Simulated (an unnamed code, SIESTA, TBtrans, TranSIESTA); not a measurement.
# Green-function transport: 2 layers of Pd in Pt(100), on the host's in-plane sites, part 2 of 4

Which level of theory is enough for the transmission of 2 layers of Pd in Pt(100), on the host's in-plane sites? The current runs along the third cell vector; the first and last atoms are layers of the leads.

SIESTA 5.4.2, TranSIESTA 5.4.2, TBtrans 5.4.2 and the unnamed code; PBE, numerical atomic orbitals (DZP), PseudoDojo norm-conserving files converted to PSML; other levels are named step by step (the session's first sound run).

So far. Step 2 (Bulk run of the lead): SIESTA lists orbital radii in bohr. The longest on the lead's atoms, 6.39 bohr, is 3.38 Å, so two such orbitals overlap up to 6.77 Å; the nearest atoms of layers two apart are 10.12 Å apart. The projectors of the pseudopotentials let the Hamiltonian reach a little farther than the overlap. Step 3 (Self-consistent junction, 0 V, case PBE, DZP): The open region is not held to a fixed charge; it ends 3.2e-4 electron over neutrality, which is small.

In doubt: a PseudoDojo file used here is known to give poor structures and forces (step 4), which bears on pressures, cells, forces and phonons.

## (4) Transmission at zero bias, case PBE, DZP

This step: PBE, numerical atomic orbitals (DZP), PseudoDojo norm-conserving files converted to PSML; open system by non-equilibrium Green functions (TBtrans 5.4.2).

With the Hamiltonian fixed, the transmission follows on an energy grid along the real axis; no further self-consistency is needed.

Contents of TBT.fdf:

```
TS.Voltage 0 eV
%block TBT.k
  18 0 0 0.0
  0 18 0 0.0
  0 0 1 0.0
%endblock TBT.k
%block TBT.Contour.line
  from -1.02 eV to 1.02 eV
  delta 0.04 eV
  method mid-rule
%endblock TBT.Contour.line
TBT.T.Bulk true
TBT.DOS.Gf true
TBT.T.Eig 0
TBT.Elecs.Eta 0.0001 eV
%include DEV.fdf
```

Command:

```bash
> OMP_NUM_THREADS=1 mpirun -n 4 tbtrans TBT.fdf > dzp.tbt0.out
```

Numbers of over 12 decimals in the logs are rounded to 6 here.

Output:

```text
[set-up: chosen lines alone; mixer, timer, moment and ruler lines and repeats of a warning are left out throughout]
                           *  WELCOME TO TBtrans  *
reinit: Reading from file TBT.fdf
reinit: System Label: DEV
tbt: Number of transport k-points = 164
tbt: Electronic temperature (reference)             =  300.0000 K
tbt: No applied bias
tbt:           >> Electrodes <<
tbt: >> Left
tbt:   Chemical shift                               =    0.000000 eV
tbt:   Electronic temperature                       =  300.000000 K
tbt:   Electrode self-energy imaginary Eta          =  0.1000E-03 eV
tbt: >> Right
tbt:   Chemical shift                               =    0.000000 eV
tbt:   Electronic temperature                       =  300.000000 K
tbt:   Electrode self-energy imaginary Eta          =  0.1000E-03 eV
ts:              >> TBtrans contour <<
 Left principal cell is perfect!
 Right principal cell is perfect!
Region (6): [A]-device
  [ 5 -- 10 ]
  [ 1 -- 4 ]
  [ 5 -- 8 ]
  [ 11 -- 14 ]
  [ 7 -- 10 ]
Region (3): [TRI] device region
tbt: Estimated file size of DEV.TBT.nc: 8.593 MB
[...]
Currents (ensure entire Fermi function window):
Left -> Right, V [V] / I [A]:  0.00000     V /  0.00000     A
Left -> Right, V [V] / P [W]:  0.00000     V /  0.00000     W
```

This step gave:

* transmission at the Fermi level: 1.671
* open channels of the lead: 2.132
* conductance: 1.679 G₀
* conductance per area: 1.65e15 S/m²
* thermopower: 13.66 μV/K

One spin. Table of transmission by energy, zero at the Fermi level:

energy (eV), transmission and a bar from the least value:
```
   -1.000       1.75 #####################
   -0.920       1.81 ######################
   -0.880       1.78 #####################
   -0.800       1.73 ####################
   -0.720       1.79 ######################
   -0.640       1.79 ######################
   -0.600       1.86 #######################
   -0.520       2.01 ##########################
   -0.440       2.14 ############################
   -0.360       2.00 ##########################
   -0.320       2.02 ##########################
   -0.240       2.22 ##############################
   -0.160       2.20 ##############################
   -0.120       1.98 #########################
   -0.040       1.84 ######################
    0.000       1.67 ###################
    0.040       1.53 ################
    0.120       1.33 ############
    0.160       1.18 #########
    0.240       0.97 #####
    0.320       0.90 ####
    0.360       0.92 ####
    0.440       0.74 
    0.520       0.71 
    0.600       0.71 
    0.640       0.71 
    0.720       0.71 
    0.800       0.73 
    0.880       0.73 
    0.920       0.74 
    1.000       0.76 #
```

At the mean Fermi level; k in fractions of b1, b2. Transmission by k, the first 40 of 164 rows:

```
      k1       k2    weight        t
 -0.4444        0  0.006173     3.55
 -0.3889        0  0.006173    3.433
 -0.3333        0  0.006173    2.711
 -0.2778        0  0.006173     2.65
 -0.2222        0  0.006173    2.357
 -0.1667        0  0.006173    1.975
 -0.1111        0  0.006173    1.994
-0.05556        0  0.006173    1.556
       0        0  0.003086    3.565
     0.5        0  0.003086    1.849
 -0.4444  0.05556  0.006173  3.97e-6
 -0.3889  0.05556  0.006173    1.714
 -0.3333  0.05556  0.006173   0.9814
 -0.2778  0.05556  0.006173    2.399
 -0.2222  0.05556  0.006173    1.493
 -0.1667  0.05556  0.006173    1.901
 -0.1111  0.05556  0.006173    1.929
-0.05556  0.05556  0.006173    1.892
       0  0.05556  0.006173    1.556
 0.05556  0.05556  0.006173    1.892
  0.1111  0.05556  0.006173    1.929
  0.1667  0.05556  0.006173    1.901
  0.2222  0.05556  0.006173    1.493
  0.2778  0.05556  0.006173    2.399
  0.3333  0.05556  0.006173   0.9814
  0.3889  0.05556  0.006173    1.714
  0.4444  0.05556  0.006173  3.97e-6
     0.5  0.05556  0.006173   0.1394
 -0.4444   0.1111  0.006173    1.389
 -0.3889   0.1111  0.006173    1.585
 -0.3333   0.1111  0.006173   0.9655
 -0.2778   0.1111  0.006173    1.475
 -0.2222   0.1111  0.006173    1.739
 -0.1667   0.1111  0.006173    1.871
 -0.1111   0.1111  0.006173    1.898
-0.05556   0.1111  0.006173    1.929
       0   0.1111  0.006173    1.994
 0.05556   0.1111  0.006173    1.929
  0.1111   0.1111  0.006173    1.898
  0.1667   0.1111  0.006173    1.871
```

Mulliken DOS an atom, one spin over height of the atomic layer and energy from the Fermi level.

Ten even steps from '0' (0.10 states/eV) to '9' (1.39 states/eV), each cell a mean:
```
000000
000000
000000
000000
000000
000000
100001
221122
632236
553355
765567
887788
889988
667766
456654
457754
445544
334433
234432
346643
444444
447744
```
Columns: height of the atomic layer (Å) from 8.93 to 18.8; rows upwards: energy from the Fermi level (eV) from -1 to 1.

One spin. The open channels of the lead by energy, zero at the Fermi level:

```
energy (eV)  open channels of the lead
     -1.000                       2.07
     -0.960                       2.06
     -0.880                       2.05
     -0.840                       1.97
     -0.800                       1.91
     -0.720                       1.91
     -0.680                       1.86
     -0.640                       1.92
     -0.560                       2.15
     -0.520                       2.15
     -0.440                       2.34
     -0.400                       2.28
     -0.360                       2.18
     -0.280                       2.31
     -0.240                       2.43
     -0.200                       2.47
     -0.120                       2.33
     -0.080                       2.31
     -0.040                       2.33
      0.000                       2.13
      0.040                       1.95
      0.080                       1.90
      0.120                       1.66
      0.200                       1.35
      0.240                       1.22
      0.280                       1.09
      0.360                       1.10
      0.400                      0.904
      0.440                      0.891
      0.520                      0.781
      0.560                      0.781
      0.640                      0.781
      0.680                      0.781
      0.720                      0.781
      0.800                      0.830
      0.840                      0.855
      0.880                      0.855
      0.960                      0.907
      1.000                      0.977
```

One spin; device region. The density of states, device by energy, zero at the Fermi level; read off at these points:

energy (eV), density of states, device (states/eV) and a bar:
```
   -1.000       6.52 ######################
   -0.920       3.66 ###########
   -0.800       5.51 ##################
   -0.720       3.19 ##########
   -0.600       3.73 ############
   -0.520       4.61 ###############
   -0.440       5.74 ###################
   -0.360       6.24 #####################
   -0.320       3.95 ############
   -0.240       6.18 #####################
   -0.160       7.15 ########################
   -0.120       8.71 ##############################
   -0.040       7.38 #########################
    0.000       7.20 ########################
    0.040       5.55 ##################
    0.160       4.31 ##############
    0.240       4.94 ################
    0.320       1.91 #####
    0.440       1.06 ##
    0.520       0.66 
    0.600       0.64 
    0.720       0.63 
    0.800       0.74 
    0.920       0.84 #
    1.000       1.23 ##
```

The conductance is 1.68 G0. By hand: With G0 = 2e²/h = 77.48 µS, G = 1.68 × 77.48 µS = 130 µS, a resistance of 7.69 kΩ a cell. Mott's formula S = −(π²k²T/3e) d ln T/dE has the factor 7.33 µV/K × eV at 300 K; T(−0.05 eV) = 1.861 and T(+0.05 eV) = 1.514 give a slope of -2.06 per eV and S ≈ 15.1 µV/K, against 13.7 from the full integral. Per area that is a resistance of 6.1e-4 Ω µm², or 0.127 fΩ m² once the contact resistance of the lead's 2.125 channels (thermal mean) is taken off.

## (5) The same cell by plane waves

This step: PBE, plane waves with PAW; transmission by layers (unnamed code).

Plane waves have no basis tied to the atoms, so this run checks the orbital bases from outside. It uses PAW potentials and a periodic cell whose end atoms stand for the leads. Level: PBE, plane waves with PAW; transmission by layers.

Contents of input.yaml:

```yaml
crystal:
  lattice:
    - [2.8072139213, 0.0, 0.0]
    - [0.0, 2.8072139213, 0.0]
    - [0.0, 0.0, 27.7006783877]
  atoms:
    - { symbol: Pt, position: [0.0, 0.0, 0.0358294474] }
    - { symbol: Pt, position: [0.5, 0.5, 0.1074883423] }
    - { symbol: Pt, position: [0.0, 0.0, 0.1791472371] }
    - { symbol: Pt, position: [0.5, 0.5, 0.250806132] }
    - { symbol: Pt, position: [0.0, 0.0, 0.3224650268] }
    - { symbol: Pt, position: [0.5, 0.5, 0.3941239217] }
    - { symbol: Pd, position: [0.0, 0.0, 0.4649766846] }
    - { symbol: Pd, position: [0.5, 0.5, 0.5350233154] }
    - { symbol: Pt, position: [0.0, 0.0, 0.6058760783] }
    - { symbol: Pt, position: [0.5, 0.5, 0.6775349732] }
    - { symbol: Pt, position: [0.0, 0.0, 0.749193868] }
    - { symbol: Pt, position: [0.5, 0.5, 0.8208527629] }
    - { symbol: Pt, position: [0.0, 0.0, 0.8925116577] }
    - { symbol: Pt, position: [0.5, 0.5, 0.9641705526] }
kpoints:
  mp_grid: { grid: [10, 10, 1] }
hamiltonian:
  xc: pbe
scf:
  occupations: { method: fermi_dirac, width: 0.05 }
output:
  transmission: { leads: [[0, 2]], e_range: [-1.0, 1.0], de: 0.04, kmesh: [18, 18] }
  write_potential: true
  write_density: true
  volumetric_format: npy
```

Command:

```bash
> dft run input.yaml --threads 4 --pin off --max-ram 14336MiB --backend cpu --events-out ev --progress --plain --runs-dir out
```

Output:

```text
Engine: dft, aarch64-unknown-linux-gnu
Pseudopotentials: kind: paw
Pseudopotential: Pt, paw, valence charge 18, recommended cutoff 420 eV (normal), Pt.paw
Pseudopotential: Pd, paw, valence charge 18, recommended cutoff 420 eV (normal), Pd.paw
Functional definition: PBE
  parameter kappa = 0.804
  parameter beta = 0.066725
  exchange = pbe_x(kappa = kappa, mu = beta*pi^2/3)
  correlation = pbe_c(beta = beta)
Crystal: 14 atoms, lattice volume = 218.294 Å³
Basis set: ecut = 420 eV, 4321 PW (Γ)
Bands: 152, of which v1, the nominal top of the filled ones, is band 126 counted from 1 (125 counted from 0)
Symmetry: 16 space group operations
Space group: P4/nmm (ITA 129), of the structure as read, at distance tolerance 6.0e-5 Å
k-points: 21 of 100
Non-local potential: Pt, projectors of the file, l = 0: 3, l = 1: 2, l = 2: 2, l = 3: 1
Non-local potential: Pd, projectors of the file, l = 0: 2, l = 1: 2, l = 2: 2, l = 3: 1
PAW form: soft (Blöchl's): semilocal exchange-correlation on the pseudo side does not see the compensation charge
PAW one-centre angular grid: Pt, 590 points (default); XC on 64 Gauss nodes
PAW one-centre angular grid: Pd, 590 points (default); XC on 64 Gauss nodes
Initial density: superposition of atomic densities (neutral atoms: chi_scale 0, normalization atom), corrected by the library's trained network
Initial wavefunctions: pseudopotential atomic-orbital guess
Functional: x = pbe(κ = 0.804, μ = 0.219515), c = pbe(β = 0.066725)
SCF iter   1: F=—  HF=-164222.004369 eV  |F-HF|=—  |Δ(HF+E_count)|=         —  Δρ=9.69e-3  dr2=5.38e0  ethr=1.77e-3  ⟨swp⟩=5.3  Hψ=10670  notcnv=0  defer=192
preconditioner: auto → Kerker (q_TF=auto, 2.794 Å⁻¹)  [metal: Δε(μ)=0.010 eV  Ē_g=8.530 eV  σ=0.050 eV  W_gap=0.05  n_scr=84 (ndim 8)  ℏωp=29.7 eV  f_vac=0.000  D(μ)=25.86/eV (n_scr^D=340)]
SCF iter   2: F=—  HF=-164221.996101 eV  |F-HF|=—  |Δ(HF+E_count)|=   8.27e-3  Δρ=4.17e-3  dr2=1.47e0  ethr=1.77e-3  ⟨swp⟩=1.0  Hψ=3675  notcnv=0  defer=190
SCF iter   3: F=—  HF=-164221.992274 eV  |F-HF|=—  |Δ(HF+E_count)|=   3.83e-3  Δρ=7.60e-4  dr2=9.16e-2  ethr=5.83e-4  ⟨swp⟩=1.0  Hψ=2891  notcnv=0  defer=216
SCF iter   4: F=—  HF=-164221.991418 eV  |F-HF|=—  |Δ(HF+E_count)|=   8.57e-4  Δρ=2.25e-4  dr2=4.85e-3  ethr=3.63e-5  ⟨swp⟩=1.0  Hψ=2891  notcnv=0  defer=220
SCF iter   5: F=—  HF=-164221.991363 eV  |F-HF|=—  |Δ(HF+E_count)|=   5.42e-5  Δρ=7.12e-5  dr2=6.92e-5  ethr=1.92e-6  ⟨swp⟩=1.0  Hψ=2891  notcnv=0  defer=220
SCF iter   6: F=—  HF=-164221.991276 eV  |F-HF|=—  |Δ(HF+E_count)|=   8.76e-5  Δρ=2.28e-5  dr2=7.57e-6  ethr=2.75e-8  ⟨swp⟩=1.7  Hψ=2987  notcnv=0  defer=220
SCF iter   7: F=-164221.991276 eV  HF=-164221.991276 eV  |F-HF|=2.05e-8  |Δ(HF+E_count)|=   1.25e-7  Δρ=5.20e-6  dr2=6.59e-8  ethr=3.97e-11  ⟨swp⟩=7.3  Hψ=10356  notcnv=0
SCF 1 converged in 7 iterations: F = -164221.991276 eV  dr2 = 6.59e-8
  greatest PAW one-centre occupation: 1.000 electrons in one spin orbital (limit 2), on the Pt atom at site 10 (counted from 0), in its partial waves of l = 0
transmission: 303 of 3025 steps passed
transmission: 605 of 3025 steps passed
[...]
transmission: 3025 of 3025 steps passed
SCF converged after 7 iterations
Free energy (F): -164221.991276 eV
Harris-Foulkes:  -164221.991276 eV  (|F-HF|=2.05e-8)
Internal energy: -164221.774825 eV  (E = F + TS)
E sigma→0 (E₀):  -164221.883050 eV
Entropy (-TS):   -0.216451 eV (-15.461 meV/atom)
Fermi energy:    21.808815 eV
--- Per-component energies (eV) ---
  E_band       = -2043.591835
  E_kinetic    = 8670.108663
  E_local      = -21737.886909  (includes V_loc(G=0)·N_el)
  E_nonlocal   = 2832.226465
  E_hartree    = 8181.957149
  E_xc         = -3476.122292
  E_vxc        = -4053.877529  (∫ρ·V_xc dr)
  E_paw        = -120947.101650  (= ΣΔE_a)
  E_vpaw       = -4118.077671  (= ΣTr[D̂ρ^β])
  E_aug_tail   = 0.002838  (compensation charges beyond the density's cutoff)
  E_ewald      = -37744.959089
  E_smearing   = -0.216451  (= −TS)
  E_closure    = 0.000000  (closes the sum)
  Σ components = -164221.991276   (vs F -164221.991276, Δ=0.00e0)
--- Band table (eV; the first three rows and the last of 21) ---
  k-point 0: bands = [... 122 lower, 21.1617, 21.1885, 21.2035, 21.2035, 21.4605, 21.5227, 21.7097, 21.7389, ... 22 higher]
  k-point 1: bands = [... 122 lower, 20.9320, 20.9460, 21.2130, 21.2839, 21.2897, 21.3786, 21.3902, 21.5569, ... 22 higher]
  k-point 2: bands = [... 122 lower, 20.6565, 20.9621, 21.1400, 21.1517, 21.6401, 21.6475, 21.8450, 21.8504, ... 22 higher]
  k-point 20: bands = [... 122 lower, 22.2742, 22.2742, 22.3905, 22.3905, 23.8041, 23.8041, 25.0073, 25.0073, ... 22 higher]
--- Transmission ---
  basis      : 69 plane waves across, 55 finite elements along
  points     : 55, standing for a mesh of 18 x 18
  energies   : 51 from -1.000000 to 1.000000 eV about the Fermi level, 0.040000 eV apart; the leads are filled to 0.000000 eV, and channels, transmission and decay are at 0.000000 eV
  crystal 0  : Pt2, at the sites [0, 2], period 3.9700 Å, over 23.82 Å; its Hamiltonian steps by up to 8.3 meV
    offset         : up to 0.0000 Å between an atom of the period and one for which it stands
    channels       : 2.154321e0 a spin
    conductance    : none, the energies end too early or step too widely for 300 K: set another output.transmission.e_range or a lower de, or, where they end at an eighth of basis.ecutwfc, a higher one
    slowest decay  : 0.0358 /Å at (0.4444, 0.0556)
  junction   : crystal 0 to crystal 0, 0.70 to 24.43 Å
    transmission   : 1.694979e0 a spin
    conductance    : none, the energies end too early or step too widely for 300 K: set another output.transmission.e_range or a lower de, or, where they end at an eighth of basis.ecutwfc, a higher one
```

Wall time 1.8 min (4 threads); peak memory 1.1 GiB.

Numbers from this step:

```yaml
free_energy: -164221.9913 eV
transmission_at_the_fermi_level: 1.695
```

One spin. Transmission against energy, zero at the Fermi level:

energy (eV), transmission and a bar from the least value:
```
   -1.000       1.77 ######################
   -0.960       1.77 #####################
   -0.880       1.73 #####################
   -0.840       1.70 ####################
   -0.800       1.75 #####################
   -0.720       1.78 ######################
   -0.680       1.75 #####################
   -0.640       1.80 ######################
   -0.560       1.97 ##########################
   -0.520       2.02 ##########################
   -0.480       2.12 #############################
   -0.440       2.12 #############################
   -0.400       2.07 ###########################
   -0.360       2.03 ###########################
   -0.280       2.14 #############################
   -0.240       2.19 ##############################
   -0.200       2.18 ##############################
   -0.120       2.00 ##########################
   -0.080       1.94 #########################
   -0.040       1.85 #######################
    0.000       1.69 ####################
    0.040       1.61 ##################
    0.080       1.49 ################
    0.120       1.32 ############
    0.200       1.10 ########
    0.240       0.97 #####
    0.280       0.93 ####
    0.360       0.92 ####
    0.400       0.84 ##
    0.440       0.77 #
    0.520       0.73 
    0.560       0.73 
    0.640       0.73 
    0.680       0.73 
    0.720       0.73 
    0.800       0.75 
    0.840       0.76 #
    0.880       0.77 #
    0.960       0.79 #
    1.000       0.75 #
```

One spin. Open channels of the lead against energy, zero at the Fermi level:

energy (eV), open channels of the lead and a bar from the least value:
```
   -1.000       2.04 ######################
   -0.920       2.05 ######################
   -0.880       1.95 #####################
   -0.800       1.86 ###################
   -0.720       1.86 ###################
   -0.640       1.96 #####################
   -0.600       1.99 #####################
   -0.520       2.16 ########################
   -0.440       2.30 ###########################
   -0.360       2.16 ########################
   -0.320       2.12 ########################
   -0.240       2.40 ############################
   -0.160       2.48 ##############################
   -0.120       2.36 ############################
   -0.040       2.35 ############################
    0.000       2.15 ########################
    0.040       2.08 #######################
    0.120       1.66 ###############
    0.160       1.48 ############
    0.240       1.23 ########
    0.320       1.09 #####
    0.360       1.10 ######
    0.440       0.89 ##
    0.520       0.78 
    0.600       0.78 
    0.640       0.78 
    0.720       0.83 #
    0.800       0.85 #
    0.880       0.90 ##
    0.920       0.93 ###
    1.000       0.92 ##
```

The transmission at the Fermi level is 1.69.

At the Fermi level the transmission is 1.69.

[end of part 2 of 4]

[Logs are printed without paths, hosts, clocks, repeated set-up lines and the standing remarks that a program may print on its own settings, such as how far it seeks lower states.]

[Hosts, paths, dates, database ids (printed as entryN), source tags and the programs' standing remarks are cut or masked in the printed files.]

[The hand estimate by Mott's formula is printed only where it lies within 25 % of the full integral.]
